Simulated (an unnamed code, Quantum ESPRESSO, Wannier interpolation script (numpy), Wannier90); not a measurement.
# free-standing triangular Re monolayer, spacing 3.069 A: intrinsic Hall effects, part 3 of 3

Wanted: a Wannier model of free-standing triangular Re monolayer, spacing 3.069 A with spin–orbit coupling, checked against the run, and its Hall response.

Quantum ESPRESSO and Wannier90; PBE, plane waves, spinors with spin–orbit coupling; Wannier interpolation.

So far. Step 2 (SCF on spinors): The run ends ferromagnetic, in the typed pattern.

### Step 9. Interpolation on dense meshes

Level of this step: Wannier interpolation of PBE plane-wave DFT on spinors with spin-orbit coupling, PseudoDojo norm-conserving fully relativistic potentials; rigid bands, intrinsic parts; majority spin along the axis (Wannier interpolation script (numpy)).

Now the model is summed over the zone. Several meshes show the convergence; the finer ones use the symmetry of the state to skip equivalent points.

A script takes Wannier90's subspace and gauge as they are, with no iterations of its own, and reads the exact spin matrices. Pairs of states closer than 0.02 eV are damped in the spin and orbital sums (the key broadening serves the optics alone). Meshes are rounded to multiples of the Wannier mesh, and the results are averaged over the point group, which imposes its zeros and equalities. The key l_leaves_out drops the listed p shells from the orbital operator. The cell holds 14.0 Å along the normal, vacuum included. Logs give S/cm of that cell; tables and results give the sheet's conductance, and components with a current or field along the normal have no meaning. The axis is that of the majority spin, which the programs print as a positive magnetization.

The input, berry.in:

```
seed = w
model = wannier90
reduce_mesh = true
fermi_energy = -1.20083
temperature = 300
threads = 2
electrons = 7
moments = -0.000 0.000 1.298
meshes = 60 60 1  130 130 1  195 195 1
outer_window = -7.09 26.43
frozen_window = -7.09 1.8
l_leaves_out = 2  # p shells of the metals
broadening = 0.05
plane = -0.5 -0.5 -0.0  1 0 0  0 1 0
plane_points = 61
node_window = 0.2
node_mesh = 14
```

The run is started by

```sh
$ python berry.py berry.in
```

The log of the run:

```text
Wannier interpolation of Berry-phase quantities

 bands 81, functions 18, k-points 25 (5 5 1), neighbours 8
 states in the outer window: 76 to 79; frozen: 10 to 14
 subspace: Omega_I = 19.3965 A^2 [...]; least singular value of the projections 1.10e-01; [...]; share on the trial orbitals 0.9842
 total spread 32.2337 A^2
   n      centre (A)                     spread (A^2)
   1    0.0000    0.0000    7.0000     2.2271
   2    0.0000    0.0000    7.0000     2.2543
   3    0.0000    0.0000    7.0000     3.1656
   4    0.0000    0.0000    7.0000     2.6454
   5    0.0000    0.0000    7.0000     2.6471
   6    0.0000    0.0000    7.0000     2.6892
[...]
sums are averaged over 24 operations of the point group (12 with time reversal)
 Fermi level of the model for 7 electrons at 300 K: -1.1935 eV (+7 meV from the typed one)
 model ready after 1 s

 anomalous Hall conductivity at the Fermi level (S/cm)
   mesh            T = 0: yz          zx          xy    |  T: yz          zx          xy       seconds   points summed
   60   60    1          0.0         0.0      -743.5  |         0.0         0.0      -705.9       0.9      3600
  130  130    1          0.0         0.0      -742.9  |         0.0         0.0      -704.1       0.5      1750
  195  195    1          0.0         0.0      -739.2  |         0.0         0.0      -703.6       0.9      3675
 mesh 60 60 1: spin Hall z:xy x:yz y:zx     150.5      29.1      71.9; orbital    1101.1    -307.3     112.6; Nernst   0.000   0.000  -1.408
 mesh 130 130 1: spin Hall z:xy x:yz y:zx     151.1      29.0      72.0; orbital    1101.6    -307.2     112.7; Nernst   0.000   0.000  -1.424
 mesh 195 195 1: spin Hall z:xy x:yz y:zx     151.1      29.0      72.0; orbital    1101.6    -307.1     112.8; Nernst   0.000   0.000  -1.423
 largest part removed by the averaging on the shifted mesh 60 60 1 (noise of model and mesh): ahc 0, shc 0, ohc 0

 at the Fermi level, T = 300 K: states below 7.000, density of states 1.596 /eV a cell
 anomalous Nernst conductivity yz zx xy (A/(m K)):     0.000     0.000    -1.423
 plasma energies xx yy zz (eV):    3.556    3.556    0.000
 spin moment of the model (muB):    0.000    0.000    1.546
 orbital moment about the atoms (muB):   0.0000   0.0000   0.1746
 spin Hall conductivity ((hbar/e) S/cm); rows current, columns field
   x         0.0        0.0        0.0
             0.0        0.0       29.0
             0.0      -72.0        0.0
   y         0.0        0.0      -29.0
             0.0        0.0        0.0
            72.0        0.0        0.0
   z         0.0      151.1        0.0
          -151.1        0.0        0.0
             0.0        0.0        0.0
 orbital (atom-centred) Hall conductivity ((hbar/e) S/cm); rows current, columns field
   x         0.0        0.0        0.0
             0.0        0.0     -307.1
             0.0     -112.8        0.0
   y         0.0        0.0      307.1
             0.0        0.0        0.0
           112.8        0.0        0.0
   z         0.0     1101.6        0.0
         -1101.6        0.0        0.0
             0.0        0.0        0.0
[...]
curvature map on 61 x 61 points: largest |Omega| x y z (A^2)        0.0        0.0      112.3

 touching points of neighbouring bands within 0.2 eV: 12 found (0 s; the search isn't exhaustive)
    k (fractional)              lower band  E-EF (eV)  Chern number
   0.2246  -0.0544   0.0000        8       0.154 line or unresolved
  -0.0544   0.2246   0.0000        8       0.154 line or unresolved
  -0.2105   0.0924   0.0000        8       0.099 line or unresolved
   0.0924  -0.2105   0.0000        8       0.099 line or unresolved
  -0.1198  -0.0889   0.0000        8       0.099 line or unresolved
  -0.0888  -0.1198   0.0000        8       0.099 line or unresolved
   0.3651  -0.4747   0.0000        6      -0.100 line or unresolved
  -0.4747   0.3651   0.0000        6      -0.100 line or unresolved
   0.4194  -0.0420   0.0000        6       0.114 line or unresolved
  -0.0419   0.4194   0.0000        6       0.114 line or unresolved
   0.1668   0.0575   0.0000        8       0.149 line or unresolved
   0.0575   0.1668   0.0000        8       0.149 line or unresolved

 done after 4 s
```

The job ended after 4.2 s (2 threads of Arm Neoverse V2, shared host; peak memory 0.16 GiB).

The model follows the run's bands within 1.5 eV of the Fermi energy to 22 meV r.m.s. and 134 meV at worst, inside the 50 and 400 meV that were set as limits.

On the meshes from coarse to fine the Hall conductance at 300 K reads -2.551, -2.544 and -2.543 e²/h. The last step changes it by under 1 %, so at the Fermi energy the sum has settled for this model.

On the meshes from coarse to fine the spin Hall component z:xy at 300 K reads 0.544, 0.546 and 0.546 (hbar/e) e²/h. The last step changes it by under 1 %, so at the Fermi energy the sum has settled for this model.

T = 300 K, mesh [195, 195, 1]. Table of anomalous Hall conductivity, xy by shift of the Fermi energy, zero at the neutral filling:

shift of the Fermi energy (eV), anomalous Hall conductivity, xy (e²/h) and a bar from the least value:
```
    -1.50      -0.72 #############
    -1.40       0.46 #################
    -1.30       2.68 #########################
    -1.20       4.05 ##############################
    -1.10       3.73 #############################
    -1.00       2.96 ##########################
    -0.90       1.30 ####################
    -0.80      -0.32 ###############
    -0.65      -0.92 ############
    -0.55      -0.46 ##############
    -0.45      -0.41 ##############
    -0.35      -0.77 #############
    -0.25      -1.31 ###########
    -0.15      -1.56 ##########
    -0.05      -2.64 ######
     0.00      -2.54 #######
     0.05      -1.92 #########
     0.15       1.58 #####################
     0.25       0.87 ###################
     0.35      -0.68 #############
     0.45      -0.97 ############
     0.55      -0.94 ############
     0.65      -0.54 ##############
     0.80       0.65 ##################
     0.90      -0.45 ##############
     1.00      -1.52 ##########
     1.10      -2.68 ######
     1.20      -4.37 
     1.30      -4.45 
     1.40      -2.87 ######
     1.50      -1.27 ###########
```

T = 300 K, mesh [195, 195, 1]. The anomalous Nernst conductivity, xy by shift of the Fermi energy, zero at the neutral filling:

shift of the Fermi energy (eV), anomalous Nernst conductivity, xy (nA/K) and a bar from the least value:
```
    -1.50        0.9 ##################
    -1.40       -5.5 ####
    -1.30       -6.3 ##
    -1.20       -0.5 ###############
    -1.10        0.9 ##################
    -1.00        4.0 ########################
    -0.90        4.7 ##########################
    -0.80        3.7 ########################
    -0.65       -0.9 ##############
    -0.55       -0.8 ##############
    -0.45        0.5 #################
    -0.35        1.4 ###################
    -0.25        1.0 ##################
    -0.15        1.9 ####################
    -0.05        0.9 ##################
     0.00       -2.0 ###########
     0.05       -5.9 ###
     0.15       -7.1 
     0.25        6.5 ##############################
     0.35        1.9 ####################
     0.45        0.3 ################
     0.55       -0.5 ###############
     0.65       -2.1 ###########
     0.80        0.6 #################
     0.90        4.0 ########################
     1.00        2.5 #####################
     1.10        4.6 ##########################
     1.20        2.2 ####################
     1.30       -0.3 ###############
     1.40       -6.4 ##
     1.50       -2.9 #########
```

Bands and moments of 0 K. Table of anomalous Nernst conductivity, xy by T:

```csv
T (K),"anomalous Nernst conductivity, xy (nA/K)"
50,-0.174
100,-0.412
150,-0.699
200,-1.06
300,-1.99
400,-3.01
500,-3.86
```

T = 300 K, mesh [195, 195, 1]. The spin Hall conductivity, z:xy by shift of the Fermi energy, zero at the neutral filling:

shift of the Fermi energy (eV), spin Hall conductivity, z:xy ((hbar/e) e²/h) and a bar from the least value:
```
    -1.50      -1.54 
    -1.40      -1.27 ####
    -1.30      -1.05 #######
    -1.20      -1.12 ######
    -1.10      -0.63 #############
    -1.00      -0.68 ############
    -0.90      -0.76 ###########
    -0.80      -0.48 ###############
    -0.65       0.48 ############################
    -0.55       0.25 #########################
    -0.45      -0.04 #####################
    -0.35      -0.07 #####################
    -0.25      -0.17 ###################
    -0.15       0.06 ######################
    -0.05       0.45 ############################
     0.00       0.55 #############################
     0.05       0.60 ##############################
     0.15       0.54 #############################
     0.25       0.45 ############################
     0.35       0.33 ##########################
     0.45       0.28 ##########################
     0.55       0.30 ##########################
     0.65       0.37 ###########################
     0.80       0.49 ############################
     0.90       0.38 ###########################
     1.00       0.43 ############################
     1.10       0.48 ############################
     1.20       0.50 #############################
     1.30      -0.39 ################
     1.40      -0.31 #################
     1.50      -0.10 ####################
```

Sign(Ω) log10(1 + |Ω|/Å²), Ω along z of the filled states over k along [1.0, 0.0, 0.0] and k along [0.0, 1.0, 0.0].

Values, 12 rows by 16 columns, each cell a mean:
```
 0.04  0.06 -0.67  0.12  0.17 -0.05 -0.57  0.08  0.04  0.05 -0.11  0.23  0.30 -0.05  0.06  0.05
-0.33 -0.26 -0.91 -0.32  0.09  0.08 -0.49 -0.53 -0.25 -0.42 -0.21  0.23  0.40  0.30  0.17 -0.14
 0.04 -0.50 -0.33  0.00  0.26  0.39  0.33  0.09 -0.27 -0.63  0.08  0.24  0.41  0.24  0.49  0.25
 0.18  0.17  0.07  0.34  1.04  1.50  1.40  1.33  0.87  0.27  0.11  0.17  0.21  0.16  0.17  0.15
-0.44 -0.38  0.03  0.45  1.48  1.26  1.25  1.23  1.36  1.29  0.53  0.09 -0.16 -0.75  0.05 -0.09
 0.06 -0.41 -0.45  0.23  1.32  1.30  1.16  0.83  1.00  1.26  1.46  0.53 -0.16 -0.74  0.11  0.04
 0.04  0.11 -0.74 -0.16  0.53  1.46  1.26  1.00  0.83  1.16  1.30  1.32  0.23 -0.45 -0.41  0.06
-0.09  0.05 -0.75 -0.16  0.09  0.53  1.29  1.36  1.23  1.25  1.26  1.48  0.45  0.03 -0.38 -0.44
 0.15  0.17  0.16  0.21  0.17  0.11  0.27  0.87  1.33  1.40  1.50  1.04  0.34  0.07  0.17  0.18
 0.25  0.49  0.24  0.41  0.24  0.08 -0.63 -0.27  0.09  0.33  0.39  0.26  0.00 -0.33 -0.50  0.04
-0.14  0.17  0.30  0.40  0.23 -0.21 -0.42 -0.25 -0.53 -0.49  0.08  0.09 -0.32 -0.91 -0.26 -0.33
 0.05  0.06 -0.05  0.30  0.23 -0.11  0.05  0.04  0.08 -0.57 -0.05  0.17  0.12 -0.67  0.06  0.04
```
Columns: k along [1.0, 0.0, 0.0] from -0.5 to 0.5; rows upwards: k along [0.0, 1.0, 0.0] from -0.5 to 0.5.

### Step 10. Spin Hall conductivity by postw90

postw90 gives one component by its own formula, as a check of size and sign.

The input, w.win:

```
(the same file with)
berry = true
berry_task = shc
shc_method = qiao
berry_kmesh = 60 60 1
shc_alpha = 1
shc_beta = 2
shc_gamma = 3
kubo_adpt_smr = false
kubo_smr_fixed_en_width = 0.1
fermi_energy_min = -2.2008
fermi_energy_max = -0.2008
fermi_energy_step = 0.1
```

The run is started by

```sh
$ OMP_NUM_THREADS=1 mpirun -n 2 postw90.x w > shc.out
```

The log of the run:

```text
[excerpt: banners, tables of k-points and intermediate centres left out]
                                    SYSTEM
                                    ------
                              Lattice Vectors (Ang)
                    a_1     3.069000   0.000000   0.000000
                    a_2    -1.534500   2.657832   0.000000
                    a_3     0.000000   0.000000  14.000000
                   Unit Cell Volume:     114.19641  (Ang^3)
                        Reciprocal-Space Vectors (Ang^-1)
                    b_1     2.047307   1.182013  -0.000000
                    b_2     0.000000   2.364027   0.000000
                    b_3     0.000000  -0.000000   0.448799
 *----------------------------------------------------------------------------*
 |   Site       Fractional Coordinate          Cartesian Coordinate (Ang)     |
 +----------------------------------------------------------------------------+
 | re   1   0.00000   0.00000   0.50000   |    0.00000   0.00000   7.00000    |
 *----------------------------------------------------------------------------*
 *-------------------------------- POSTW90 -----------------------------------*
 |  Number of Wannier Functions               :                18             |
 |  Number of electrons per state             :                 1             |
 |  Scissor shift applied to conduction bands :             0.000             |
 |  Number of valence bands                   :       not defined             |
 |  Fermi energy     :      21 steps from   -2.201 to   -0.201 eV             |
 |  Output verbosity (1=low, 5=high)          :                 1             |
 |  Timing Level (1=low, 5=high)              :                 1             |
 |  Optimisation (0=memory, 3=speed)          :                 3             |
[... cut ...]
 | Completeness relation is fully satisfied [Eq. (B1), PRB 56, 12847 (1997)]  |
 +----------------------------------------------------------------------------+
 |                  b_k Vectors (Ang^-1) and Weights (Ang^2)                  |
 |                  ----------------------------------------                  |
 |            No.         b_k(x)      b_k(y)      b_k(z)        w_b           |
 |            ---        --------------------------------     --------        |
 +----------------------------------------------------------------------------+
 |                           b_k Directions (Ang^-1)                          |
 |                           -----------------------                          |
 |            No.           x           y           z                         |
 |            ---        --------------------------------                     |
 +----------------------------------------------------------------------------+
 Reading restart information from file w.chk :
 written on   at 20:52:02 ... done
 Reading overlaps from w.mmn in get_AA_R
 Computed and read Wannier centres different. This can happen for guiding_centres=T
 Reading spin matrices from w.spn in get_SS_R : Created
 Reading spin matrices from w.spn in get_SHC_R : Created
 Reading overlaps from w.mmn in get_SHC_R
 Properties calculated in module  b e r r y
   * Spin Hall Conductivity
     Qiao's SHC (Phys.Rev.B 98.214402)
     Fermi energy scan
 Calculation started
 Interpolation grid: 60 60 1
 Using fixed smearing
       fixed smearing width    0.100 eV
 Output data files related to Spin Hall conductivity:
   * w-shc-fermiscan.dat
 All done: postw90 exiting
```

Hardware: 2 MPI ranks.

T = 0 K, mesh [60, 60, 1]. Spin Hall conductivity, z:xy against shift of the Fermi energy, zero at the Fermi energy typed for the model:

```csv
shift of the Fermi energy (eV),"spin Hall conductivity, z:xy ((hbar/e) e²/h)"
-1.000,-0.705
-0.900,-0.637
-0.800,-0.387
-0.700,0.195
-0.600,0.46
-0.500,0.077
-0.400,-0.059
-0.300,-0.105
-0.200,-0.111
-0.100,0.256
0.000,0.577
0.100,0.618
0.200,0.58
0.300,0.369
0.400,0.293
0.500,0.25
0.600,0.296
0.700,0.348
0.800,0.398
0.900,0.259
1.000,0.469
```

The scan is centred on the Fermi energy typed for the model. At zero temperature and on this coarse mesh it is a rough check: at zero shift it gives 0.577 against 0.546 from the script's dense sum.

### Step 11. A check by hand

The log gives -703.6 S/cm for a cell 14.00 Å high. A sheet's conductance is that value times the height: -703.6 S/cm × 14.00×10⁻⁸ cm = -9.850×10⁻⁵ S. One quantum is e²/h = 3.874×10⁻⁵ S, so the sheet carries -2.543 e²/h, whatever the vacuum.

### Step 12. Summary of results

```yaml
state: ferromagnetic
anomalous_hall_conductivity_at_300_k_sigma_xy: -2.543 e²/h
anomalous_nernst_conductivity_at_300_k_alpha_xy: -1.99 nA/K
spin_hall_conductivity_z_xy_spin_current_field_at_300_k: 0.546 (hbar/e) e²/h
wannier_functions: 18, miss along the path 22 meV r.m.s. near the Fermi energy
```

At 300 K the intrinsic Hall conductivity of the sheet is -2.54 e²/h. The spin Hall conductivity z:xy is 0.546 (hbar/e) e²/h. Within ±1.0 eV this spin Hall component is largest in size, about -0.79, with the Fermi energy shifted by -0.95 eV, and it changes sign in that range; away from zero shift the mesh wasn't checked. A shift of the Fermi energy by ±0.1 eV moves the largest component between -2.64 and -0.36 e²/h, so doping, disorder or another functional can change it much. The curvature on the map reaches about 112 Å². In the results only the spin Hall component with the spin along the moments is given; where spin–orbit splittings are small, it also hangs on the damping of close pairs (0.02 eV here). Only the intrinsic part is computed; wherever there are carriers, scattering adds side-jump and skew parts of either sign. The typed magnetic state was kept; it was not shown to be the lowest, and a real sample may order otherwise. The atoms were not relaxed.

[Logs and program files are shortened in this print: banners, set-up blocks, solver, clock and traceback lines can be left out without a mark of their own.]

[Logs are printed without paths, hosts, clocks, repeated set-up lines and the standing remarks that a program may print on its own settings, such as how far it seeks lower states.]

[Hosts, paths, dates, database ids (printed as entryN), source tags and the programs' standing remarks are cut or masked in the printed files.]

[Where a cell is said to come from a database of computed structures, the database is the Materials Project.]

[Lattice constants of own cells that a recipe calls measured were typed without a cited source.]

[This study's Quantum ESPRESSO runs used version 7.5.]
